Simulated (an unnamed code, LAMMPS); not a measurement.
# Gaps and forces of glassy 84SiO2-16BaO (mol %) (71 atoms) up the ladder of functionals, part 2 of 3

What does exact exchange change in glassy 84SiO2-16BaO (mol %) (71 atoms)?

unnamed code; Kohn-Sham DFT, PBE, PAW (set soft_2), plane waves.

The cell: 21 Si, 4 Ba and 46 O. The quench rate of 200 K/ps is orders of magnitude faster than experiment. The starting topology of bonds comes from the classical model. The Brillouin zone is sampled at Γ only, in a cell whose shortest periodic width is 10 Å. No spin–orbit coupling is included.

So far. Step 3 (Plane-wave single point): The r.m.s. force component of 1.0 eV/Å and the pressure of 4.1 GPa set the scale for the differences below.

### Step 4. Functional HSE06

HSE06 mixes in a quarter of exact exchange at short range, which counters self-interaction, at a higher cost.

This step: Kohn-Sham DFT, HSE06, PAW (set soft_2), plane waves (unnamed code).

input.yaml

```yaml
crystal:
  lattice:
    - [10.44078, 0.0, 0.0]
    - [0.0, 10.44078, 0.0]
    - [0.0, 0.0, 10.44078]
  atoms:
    [... the 71 atom lines of step 3 ...]
kpoints:
  mp_grid: { grid: [1, 1, 1] }
hamiltonian:
  xc: hse06
scf:
  occupations: { method: fermi_dirac, width: 0.025 }
output:
  forces: true
  stress: true
  populations: true
  dos:
    method: { smearing: { sigma: 0.08 } }
    de: 0.1
    projected: { site_lists: { Ba: [Ba], O: [O], Si: [Si] } }
  eigenvalues: true
```

On the command line:

```console
dft run input.yaml --threads 4 --pin off --max-ram 8192MiB --backend cpu --events-out ev --progress --plain --runs-dir out
```

The log of the run:

```text
Warning: output.stress: scf.convergence.dr2_threshold = 1e-7 eV (the SCF's general default) is looser than the 1.6e-9 eV advised for a printed stress (1e-10 eV for each atom of the cell: 71, of which 16 are counted). What an SCF threshold leaves in a stress goes as its square root, and in the free energy as the threshold itself, and one threshold admits the most on a small cell: [...]
Warning: output.stress: scf.exx.energy_threshold = 1e-6 eV is looser than the 1.6e-7 eV advised for a stress under a hybrid functional (1e-8 eV for each atom of the cell: 71, of which 16 are counted). Every SCF of the exchange loop can meet its threshold on dr2 while the loop round them stops early: [...]
exact exchange: scf.exx.singularity resolves to wigner_seitz, which cuts the screened interaction at the faces of the exchange supercell's Wigner-Seitz cell, so that each pair interacts once, at the shortest of its separations (the periodic images that this leaves out come, [...]
[...]
Crystal: 71 atoms, lattice volume = 1138.148 Å³
Basis set: ecut = 420 eV, 22143 PW (Γ), exchange–correlation on 144×144×144 points (8 copies of the dense FFT grid, shifted against one another)
Bands: 271, of which v1, the nominal top of the filled ones, is band 200 counted from 1 (199 counted from 0)
Symmetry: 1 space group operations
[...]
k-points: 1
[...]
SCF iter   1: F=—  HF=-63329.719686 eV  |F-HF|=—  |Δ(HF+E_count)|=         —  Δρ=2.05e-3  dr2=5.35e-2  ethr=1.77e-3  ⟨swp⟩=19.0  Hψ=2090  notcnv=0  reapply=1
[...]
SCF iter   4: F=-63329.765279 eV  HF=-63329.765046 eV  |F-HF|=2.32e-4  |Δ(HF+E_count)|=   2.27e-3  Δρ=2.69e-4  dr2=5.44e-4  ethr=6.64e-7  ⟨swp⟩=6.0  Hψ=680  notcnv=0  defer=7
SCF 1 stopped early in 4 iterations: F = -63329.765279 eV  dr2 = 5.44e-4
[...]
Exchange kernel: α = 0.2500, screened, ω = 0.2079 Å⁻¹, Wigner–Seitz truncation, v(0) = 925.9897 eV·Å³, q-mesh 1×1×1, nearest image of the exchange supercell L = 10.44 Å, pair-density grid 54×54×54, without the augmentation charges, whose exchange is taken in its separable form (sized by the pseudopotential files, [...]
Frozen-core exchange: fock
SCF iter   1: F=—  HF=-63355.884639 eV  |F-HF|=—  |Δ(HF+E_count)|=         —  Δρ=6.37e-3  dr2=4.51e-1  ethr=1.36e-6  ⟨swp⟩=20.0  Hψ=1753  notcnv=9
[...]
iter 7 solved again at ethr=9.93e-10 eV; its pass at ethr=4.75e-8 eV (dr2=3.97e-6 eV) is discarded
SCF iter   7: F=-63355.848314 eV  HF=-63355.848317 eV  |F-HF|=2.94e-6  |Δ(HF+E_count)|=   5.58e-5  Δρ=2.55e-5  dr2=5.48e-6  ethr=9.93e-10  ⟨swp⟩=6.0  Hψ=1401  notcnv=0  defer=10
SCF 2 stopped early in 7 iterations: F = -63355.848314 eV  dr2 = 5.48e-6
  Residual-converged pass: ⟨swp⟩=3.0  Hψ=655  notcnv=0  max |occ|·‖R‖ = 4.6e-6 eV (tolerance 6.7e-6 eV)  dr2=5.50e-6  dr2_onsite=3.20e-7  max |Δocc| = 0.0e0
hybrid outer 1: dexx = +1.438e-1 eV, tail = 1.75e-4 eV
[...]
Frozen-core exchange: fock
SCF iter   1: F=—  HF=-63355.846032 eV  |F-HF|=—  |Δ(HF+E_count)|=         —  Δρ=2.59e-5  dr2=4.37e-6  ethr=2.18e-7  ⟨swp⟩=20.0  Hψ=1007  notcnv=7
[...]
SCF iter   4: F=-63355.846034 eV  HF=-63355.846034 eV  |F-HF|=2.61e-9  |Δ(HF+E_count)|=   3.06e-9  Δρ=1.42e-6  dr2=1.05e-8  ethr=4.73e-11  ⟨swp⟩=6.0  Hψ=711  notcnv=0  defer=14
SCF 3 converged in 4 iterations: F = -63355.846034 eV  dr2 = 1.05e-8
[...]
hybrid outer 2: dexx = +1.855e-6 eV, tail = 4.64e-8 eV, Δε = 1.28e-3 eV (about 2.37e-5 eV left of the loop's levels), ΔF = 5.03e-3 eV/Å (tail 3.70e-4)
hybrid SCF converged: 2 outer / 11 inner (+4 warm-up), last move |dexx| = 1.85e-6 eV, tail = 4.64e-8 eV
Stability not checked: this state was not tested for a lower state beside it, because the functional holds exact exchange (a hybrid, or Hartree-Fock), whose exchange loop this test does not read (fock_operator; see scf.lower_state_search)
Free energy (F): -63355.846034 eV
Frozen-core exchange: fock
[...]
Internal energy: -63355.846034 eV  (E = F + TS)
E sigma→0 (E₀):  -63355.846034 eV
Fermi energy:    4.673775 eV
[...]
Σ components = -63355.846034   (vs F -63355.846034, Δ=0.00e0)
--- Forces (eV/Å), atoms counted from 1 ---
  atom   1  Si    -2.15791722    -1.01072676    -0.79541702
  atom   2  Si    -0.42127001    -1.33318929     0.69344432
  atom   3  Si     0.35917101     0.75178926     1.53832270
  atom   4  Si     2.22399819    -0.64491327    -2.10229104
[...]
atom  71  O      0.05549679     0.50088667     0.26612403
  max |Σ_I F_I| component: 9.62e-5 eV/Å
--- Stress (GPa, compression-positive) ---
       -0.740665       1.808944       0.028677
        1.808940       1.269458      -1.699876
        0.028680      -1.699878       0.172217
  P = ⅓ Tr σ = 0.2337 GPa (2.337 kbar)
--- Band table (eV) ---
[...]
--- Löwdin populations: 71 sites ---
  site symbol       q [e]
     0     Si      2.2228
     1     Si      2.1405
     2     Si      2.1230
[...]
70      O      6.8082
  spilling = 0.013803 (of n_electrons = 400.000000)
```

Run time: 3.9 min. Hardware: 4 threads of Arm Neoverse V1, shared host; peak memory 2.9 GiB; 15 min of CPU time.

The program notes that the exchange threshold is loose for the stress and the SCF threshold is loose for the stress.

Forces differ from the reference by 181 meV/Å r.m.s., 17 % of their size; the pressure by -3.9 GPa and the gap by +1.5 eV. It took 3.9 min and 15 cycles; the reference's time can't be set against it, since the two runs asked for unlike analyses.

Numbers from this run:

| Quantity | Value |
| --- | --- |
| free energy | -63355.8460 eV |
| free energy per atom | -892.3359 eV/atom |
| SCF cycles | 15 |
| pressure | 0.2337 GPa |
| r.m.s. force component | 0.9454 eV/Å |
| longest force | 3.967 eV/Å |
| Fermi energy | 4.674 eV |
| gap (highest filled to lowest empty level) | 4.377 eV |
| spilling of the projection | 0.0138 |

Length of the force by element:

```csv
element,coordination,atoms,mean length of the force (eV/Å),spread,least,most
Ba,all,4,1.11,0.488,0.581,1.62
O,all,46,1.22,0.672,0.289,2.99
Si,all,21,1.92,0.925,0.651,3.97
```

Löwdin charges by element (they lack the spilled electrons, 0.078 e an atom on average):

```csv
element,coordination,atoms,mean charge (e),spread,least,most
Ba,all,4,1.87,0.0049,1.86,1.88
O,all,46,-0.875,0.0799,-1.07,-0.808
Si,all,21,1.82,0.0474,1.73,1.88
```

Density of states as counts of states in windows of 1 eV (from the Fermi level), total and the larger projections:

```csv
from (eV),to (eV),total,O p,Si p,Ba p
-18,-16,0.0,0.0,0.0,0.0
-16,-15,5.7,0.1,0.0,5.6
-15,-14,14.3,0.5,0.1,13.5
-14,-13,10.0,4.2,0.2,3.9
-13,-12,8.0,5.5,0.5,0.0
-12,-11,12.2,8.7,1.1,0.0
-11,-10,16.5,12.3,2.5,0.0
-10,-9,26.2,20.4,5.1,0.0
-9,-8,9.7,7.7,1.6,0.0
-8,-7,30.7,26.3,2.4,0.1
-7,-6,44.8,40.4,2.0,0.1
-6,-5,47.2,43.8,1.4,0.1
-5,-4,42.9,40.8,0.8,0.1
-4,-3,20.1,18.9,0.4,0.1
-3,-2,11.6,10.9,0.3,0.0
-2,2,0.0,0.0,0.0,0.0
2,3,2.7,0.1,0.1,0.0
3,4,10.9,0.3,1.0,0.0
4,5,19.7,0.7,2.8,0.0
```

The curve was stored every 0.100 eV, coarse against its broadening of 0.08 eV, so these counts are rough.

Between -26 and -18 eV lie 92 more states.

The levels nearest the highest filled one (over half full), pooled over k-points and spins:

```csv
level less the highest filled one (eV),occupation
-0.732,2
-0.618,2
-0.413,2
-0.222,2
-0.064,2
0,2
4.38,0
5.24,0
5.41,0
5.68,0
5.76,0
5.98,0
```

### Step 5. Functional r2SCAN (500 eV)

The meta-GGA r2SCAN uses the kinetic energy density as well as the density and its gradient. Besides, the cutoff goes from 420 to 500 eV.

This step: Kohn-Sham DFT, r2SCAN, PAW (set soft_2), plane waves (unnamed code).

input.yaml: that of step 4 with these lines changed.

```diff
@@ -10,3 +10,3 @@
 hamiltonian:
-  xc: hse06
+  xc: r2scan
 scf:
```

The log of the run:

```text
[...]
Crystal: 71 atoms, lattice volume = 1138.148 Å³
Basis set: ecut = 500 eV, 28887 PW (Γ), exchange–correlation on 320×320×320 points (64 copies of the dense FFT grid, shifted against one another)
Bands: 271, of which v1, the nominal top of the filled ones, is band 200 counted from 1 (199 counted from 0)
Symmetry: 1 space group operations
[...]
k-points: 1
[...]
SCF iter   1: F=—  HF=-63519.569700 eV  |F-HF|=—  |Δ(HF+E_count)|=         —  Δρ=7.27e-3  dr2=6.66e-1  dr2_τ=5.94e0  ethr=1.77e-3  ⟨swp⟩=7.0  Hψ=1408  notcnv=0  defer=51
[...]
SCF iter   9: F=—  HF=-63521.612182 eV  |F-HF|=—  |Δ(HF+E_count)|=   4.79e-7  Δρ=2.75e-6  dr2=1.01e-7  dr2_τ=9.59e-9  ethr=2.26e-10  ⟨swp⟩=2.0  Hψ=360  notcnv=0  defer=65
SCF iter  10: F=-63521.612182 eV  HF=-63521.612182 eV  |F-HF|=2.32e-8  |Δ(HF+E_count)|=   1.30e-7  Δρ=1.68e-6  dr2=3.20e-8  dr2_τ=3.76e-9  ethr=2.50e-11  ⟨swp⟩=20.0  Hψ=2101  notcnv=0
SCF 1 converged in 10 iterations: F = -63521.612182 eV  dr2 = 3.20e-8
[...]
SCF converged after 10 iterations
Free energy (F): -63521.612182 eV
[...]
Internal energy: -63521.612182 eV  (E = F + TS)
E sigma→0 (E₀):  -63521.612182 eV
Fermi energy:    4.995762 eV
[...]
Σ components = -63521.612182   (vs F -63521.612182, Δ=0.00e0)
--- Forces (eV/Å), atoms counted from 1 ---
  atom   1  Si    -2.12285144    -1.06509645    -0.84642154
  atom   2  Si    -0.42681278    -1.30533761     0.68683239
  atom   3  Si     0.37098584     0.74092049     1.51752039
  atom   4  Si     2.17666249    -0.67403159    -2.05775138
[...]
atom  71  O      0.03921443     0.49038862     0.24069563
  max |Σ_I F_I| component: 8.59e-5 eV/Å
--- Stress (GPa, compression-positive) ---
       -0.736582       1.831577       0.039942
        1.831576       1.317680      -1.750568
        0.039943      -1.750567       0.224159
  P = ⅓ Tr σ = 0.2684 GPa (2.684 kbar)
--- Band table (eV) ---
[...]
--- Löwdin populations: 71 sites ---
  site symbol       q [e]
     0     Si      2.2187
     1     Si      2.1357
     2     Si      2.1188
[...]
70      O      6.8113
  spilling = 0.013744 (of n_electrons = 400.000000)
```

It took 48 s on 4 threads; peak memory 2.9 GiB.

Forces differ from the reference by 152 meV/Å r.m.s., 15 % of their size; the pressure by -3.9 GPa and the gap by +0.49 eV. It took 48 s and 10 cycles; the reference's time can't be set against it, since the two runs asked for unlike analyses.

### Step 6. Functional LDA

LDA has no gradient correction and tends to overbind.

This step: Kohn-Sham DFT, LDA, PAW (set soft_2), plane waves (unnamed code).

input.yaml: that of step 5 with these lines changed.

```diff
@@ -10,3 +10,3 @@
 hamiltonian:
-  xc: r2scan
+  xc: lda
 scf:
```

The log of the run:

```text
[...]
Crystal: 71 atoms, lattice volume = 1138.148 Å³
Basis set: ecut = 420 eV, 22143 PW (Γ)
Bands: 271, of which v1, the nominal top of the filled ones, is band 200 counted from 1 (199 counted from 0)
Symmetry: 1 space group operations
[...]
k-points: 1
[...]
SCF iter   1: F=—  HF=-61522.575273 eV  |F-HF|=—  |Δ(HF+E_count)|=         —  Δρ=1.21e-2  dr2=1.55e0  ethr=1.77e-3  ⟨swp⟩=7.0  Hψ=1409  notcnv=0  defer=50
[...]
SCF iter   9: F=—  HF=-61522.141373 eV  |F-HF|=—  |Δ(HF+E_count)|=   1.25e-6  Δρ=6.09e-6  dr2=4.68e-7  ethr=5.30e-10  ⟨swp⟩=2.0  Hψ=369  notcnv=0  defer=63
SCF iter  10: F=-61522.141374 eV  HF=-61522.141374 eV  |F-HF|=5.65e-8  |Δ(HF+E_count)|=   3.08e-7  Δρ=1.47e-6  dr2=4.75e-8  ethr=2.50e-11  ⟨swp⟩=19.0  Hψ=2280  notcnv=0
SCF 1 converged in 10 iterations: F = -61522.141374 eV  dr2 = 4.75e-8
[...]
SCF converged after 10 iterations
Free energy (F): -61522.141374 eV
[...]
Internal energy: -61522.141374 eV  (E = F + TS)
E sigma→0 (E₀):  -61522.141374 eV
Fermi energy:    4.628153 eV
[...]
Σ components = -61522.141374   (vs F -61522.141374, Δ=0.00e0)
--- Forces (eV/Å), atoms counted from 1 ---
  atom   1  Si    -2.05168219    -1.12158787    -0.84747877
  atom   2  Si    -0.40502654    -1.27545588     0.66944773
  atom   3  Si     0.36426465     0.72556485     1.50271710
  atom   4  Si     2.03579845    -0.55972987    -1.98307878
[...]
atom  71  O      0.03129178     0.45857367     0.26619332
  max |Σ_I F_I| component: 1.55e-4 eV/Å
--- Stress (GPa, compression-positive) ---
       -2.597365       1.767603       0.015937
        1.767603      -0.790431      -1.522867
        0.015937      -1.522867      -1.659830
  P = ⅓ Tr σ = -1.6825 GPa (-16.825 kbar)
--- Band table (eV) ---
[...]
--- Löwdin populations: 71 sites ---
  site symbol       q [e]
     0     Si      2.3300
     1     Si      2.2469
     2     Si      2.2332
[...]
70      O      6.7513
  spilling = 0.014274 (of n_electrons = 400.000000)
```

The job ended after 17 s (4 threads; peak memory 1.1 GiB).

Forces differ from the reference by 189 meV/Å r.m.s., 18 % of their size; the pressure by -5.8 GPa and the gap by -0.14 eV.

### Step 7. Functional PBE0

PBE0 mixes in a quarter of exact exchange at all ranges.

This step: Kohn-Sham DFT, PBE0, PAW (set soft_2), plane waves (unnamed code).

input.yaml: that of step 6 with these lines changed.

```diff
@@ -10,3 +10,3 @@
 hamiltonian:
-  xc: lda
+  xc: pbe0
 scf:
```

The log of the run:

```text
[...]
Crystal: 71 atoms, lattice volume = 1138.148 Å³
Basis set: ecut = 420 eV, 22143 PW (Γ), exchange–correlation on 144×144×144 points (8 copies of the dense FFT grid, shifted against one another)
Bands: 271, of which v1, the nominal top of the filled ones, is band 200 counted from 1 (199 counted from 0)
Symmetry: 1 space group operations
[...]
k-points: 1
[...]
SCF iter   1: F=—  HF=-63329.741957 eV  |F-HF|=—  |Δ(HF+E_count)|=         —  Δρ=2.05e-3  dr2=5.35e-2  ethr=1.77e-3  ⟨swp⟩=19.0  Hψ=2089  notcnv=0  reapply=1
[...]
SCF iter   4: F=-63329.787606 eV  HF=-63329.787370 eV  |F-HF|=2.36e-4  |Δ(HF+E_count)|=   2.27e-3  Δρ=2.68e-4  dr2=5.40e-4  ethr=6.64e-7  ⟨swp⟩=6.0  Hψ=673  notcnv=0  defer=7
SCF 1 stopped early in 4 iterations: F = -63329.787606 eV  dr2 = 5.40e-4
[...]
Frozen-core exchange: fock
SCF iter   1: F=—  HF=-63359.401306 eV  |F-HF|=—  |Δ(HF+E_count)|=         —  Δρ=6.08e-3  dr2=4.20e-1  ethr=1.35e-6  ⟨swp⟩=20.0  Hψ=1744  notcnv=9
[...]
SCF iter   6: F=—  HF=-63359.415402 eV  |F-HF|=—  |Δ(HF+E_count)|=   4.40e-4  Δρ=1.00e-4  dr2=1.03e-4  ethr=2.29e-8  ⟨swp⟩=4.0  Hψ=1226  notcnv=0  defer=8
SCF iter   7: F=-63359.415368 eV  HF=-63359.415372 eV  |F-HF|=3.68e-6  |Δ(HF+E_count)|=   3.01e-5  Δρ=2.80e-5  dr2=1.06e-5  ethr=2.29e-8  ⟨swp⟩=6.0  Hψ=584  notcnv=0  defer=3
SCF 2 stopped early in 7 iterations: F = -63359.415368 eV  dr2 = 1.06e-5
[...]
hybrid outer 1: dexx = +1.883e-1 eV, tail = 2.05e-4 eV
Frozen-core exchange: fock
SCF iter   1: F=—  HF=-63359.413309 eV  |F-HF|=—  |Δ(HF+E_count)|=         —  Δρ=3.17e-5  dr2=7.60e-6  ethr=2.57e-7  ⟨swp⟩=20.0  Hψ=1021  notcnv=4
[...]
SCF iter   5: F=-63359.413311 eV  HF=-63359.413311 eV  |F-HF|=4.73e-10  |Δ(HF+E_count)|=   6.54e-9  Δρ=6.58e-7  dr2=6.47e-9  ethr=4.15e-12  ⟨swp⟩=4.0  Hψ=680  notcnv=0  defer=14
SCF 3 converged in 5 iterations: F = -63359.413311 eV  dr2 = 6.47e-9
[...]
Free energy (F): -63359.413311 eV
Frozen-core exchange: fock
[...]
Internal energy: -63359.413311 eV  (E = F + TS)
E sigma→0 (E₀):  -63359.413311 eV
Fermi energy:    4.651440 eV
[...]
Σ components = -63359.413311   (vs F -63359.413311, Δ=7.28e-12)
--- Forces (eV/Å), atoms counted from 1 ---
  atom   1  Si    -2.15563203    -0.99661693    -0.78871086
  atom   2  Si    -0.41938480    -1.33328621     0.69094494
  atom   3  Si     0.35446715     0.75013474     1.53255591
  atom   4  Si     2.22005648    -0.64239241    -2.09724807
[...]
atom  71  O      0.05774506     0.49936732     0.26632505
  max |Σ_I F_I| component: 4.68e-4 eV/Å
--- Stress (GPa, compression-positive) ---
       -0.820128       1.810880       0.026144
        1.810872       1.192341      -1.700852
        0.026149      -1.700856       0.088250
  P = ⅓ Tr σ = 0.1535 GPa (1.535 kbar)
--- Band table (eV) ---
[...]
--- Löwdin populations: 71 sites ---
  site symbol       q [e]
     0     Si      2.2228
     1     Si      2.1406
     2     Si      2.1230
[...]
70      O      6.8082
  spilling = 0.013790 (of n_electrons = 400.000000)
```

It took 3.8 min on 4 threads; peak memory 2.9 GiB; 14 min of CPU time.

Forces differ from the reference by 184 meV/Å r.m.s., 18 % of their size; the pressure by -4.0 GPa and the gap by +2.2 eV. It took 3.8 min and 16 cycles; the reference's time can't be set against it, since the two runs asked for unlike analyses.

### Step 8. Functional PBEsol

PBEsol restores the gradient expansion of exchange for slowly varying densities and usually gives shorter bonds in solids than PBE.

This step: Kohn-Sham DFT, PBEsol, PAW (set soft_2), plane waves (unnamed code).

input.yaml: that of step 7 with these lines changed.

```diff
@@ -10,3 +10,3 @@
 hamiltonian:
-  xc: pbe0
+  xc: pbesol
 scf:
```

The log of the run:

```text
[...]
Crystal: 71 atoms, lattice volume = 1138.148 Å³
Basis set: ecut = 420 eV, 22143 PW (Γ), exchange–correlation on 144×144×144 points (8 copies of the dense FFT grid, shifted against one another)
Bands: 271, of which v1, the nominal top of the filled ones, is band 200 counted from 1 (199 counted from 0)
Symmetry: 1 space group operations
[...]
k-points: 1
[...]
SCF iter   1: F=—  HF=-62379.119867 eV  |F-HF|=—  |Δ(HF+E_count)|=         —  Δρ=1.06e-2  dr2=9.96e-1  ethr=1.77e-3  ⟨swp⟩=7.0  Hψ=1409  notcnv=0  defer=51
[...]
SCF iter   9: F=—  HF=-62378.859477 eV  |F-HF|=—  |Δ(HF+E_count)|=   5.19e-7  Δρ=3.19e-6  dr2=1.14e-7  ethr=2.34e-10  ⟨swp⟩=2.0  Hψ=367  notcnv=0  defer=65
SCF iter  10: F=-62378.859477 eV  HF=-62378.859477 eV  |F-HF|=1.99e-8  |Δ(HF+E_count)|=   1.17e-7  Δρ=9.65e-7  dr2=1.44e-8  ethr=2.50e-11  ⟨swp⟩=20.0  Hψ=2189  notcnv=0
SCF 1 converged in 10 iterations: F = -62378.859477 eV  dr2 = 1.44e-8
[...]
SCF converged after 10 iterations
Free energy (F): -62378.859477 eV
[...]
Internal energy: -62378.859477 eV  (E = F + TS)
E sigma→0 (E₀):  -62378.859477 eV
Fermi energy:    4.998115 eV
[...]
Σ components = -62378.859477   (vs F -62378.859477, Δ=0.00e0)
--- Forces (eV/Å), atoms counted from 1 ---
  atom   1  Si    -2.10364798    -1.19976266    -0.86773008
  atom   2  Si    -0.40465664    -1.30223789     0.69301543
  atom   3  Si     0.39612521     0.72461637     1.57931683
  atom   4  Si     2.01046663    -0.52181285    -2.01975512
[...]
atom  71  O      0.00284056     0.49809433     0.22315476
  max |Σ_I F_I| component: 1.86e-5 eV/Å
--- Stress (GPa, compression-positive) ---
        0.873871       1.739565       0.056697
        1.739563       2.659766      -1.533595
        0.056698      -1.533596       1.868359
  P = ⅓ Tr σ = 1.8007 GPa (18.007 kbar)
--- Band table (eV) ---
[...]
--- Löwdin populations: 71 sites ---
  site symbol       q [e]
     0     Si      2.3114
     1     Si      2.2274
     2     Si      2.2123
[...]
70      O      6.7627
  spilling = 0.014186 (of n_electrons = 400.000000)
```

Elapsed: 16 s, on 4 threads; peak memory 1.2 GiB.

Forces differ from the reference by 64 meV/Å r.m.s., 6.2 % of their size; the pressure by -2.3 GPa and the gap by +0.041 eV.

(Continued in part 3 of 3.)

[Logs are printed without paths, hosts, clocks, repeated set-up lines and the standing remarks that a program may print on its own settings, such as how far it seeks lower states.]

[Hosts, paths, dates, database ids (printed as entryN), source tags and the programs' standing remarks are cut or masked in the printed files.]
